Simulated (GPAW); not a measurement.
Computed results, one entry a study.

```
2H-VSSe monolayer: simulated STM images
1.0
     3.26470    0.00000    0.00000
    -1.63235    2.82731    0.00000
     0.00000    0.00000   21.08840
Se V S
1 1 1
Direct
  0.33333 0.66667 0.42677
  0.00000 0.00000 0.50558
  0.33333 0.66667 0.57322
# method: GPAW, PAW setups; slab in vacuum (and 1 further level or step)
# program: GPAW 26.7.0
# settings of one run: mode pw, cutoff 400 eV, PBE, k mesh (12, 12), fermi-dirac smearing, smearing width 0.05 eV, nbands 160, dipole on, probe 6.8 Å, height 3 Å, vac 9 Å, STM (-1, 1) V, collinear spin, starting moments 0 1 0 μB
# cost: 3 runs, 11 min in all on 1 thread of AMD EPYC 7B13 (Zen 3), shared host (the runs of this entry)
# notes: The images are of Tersoff-Hamann type: an s-wave tip, no tip-sample forces, heights closer than in a microscope. The relaxation of atoms and cell ran in a fully periodic cell without the dipole layer, so the atoms of this polar layer felt a small spurious field. One magnetic start was tried; another order may lie lower. The layer’s cell and atoms come from the relaxation; spin-orbit coupling and temperature are left out.
# work function, upper and lower face: 5.808 and 5.376 eV
# dipole along the normal: -0.0220 e Å
# corrugation at -1 V: 0.370 Å
# corrugation at 1 V: 0.339 Å
```

[Logs are printed without paths, hosts, clocks, repeated set-up lines and the standing remarks that a program may print on its own settings, such as how far it seeks lower states.]

[Hosts, paths, dates, database ids (printed as entryN), source tags and the programs' standing remarks are cut or masked in the printed files.]
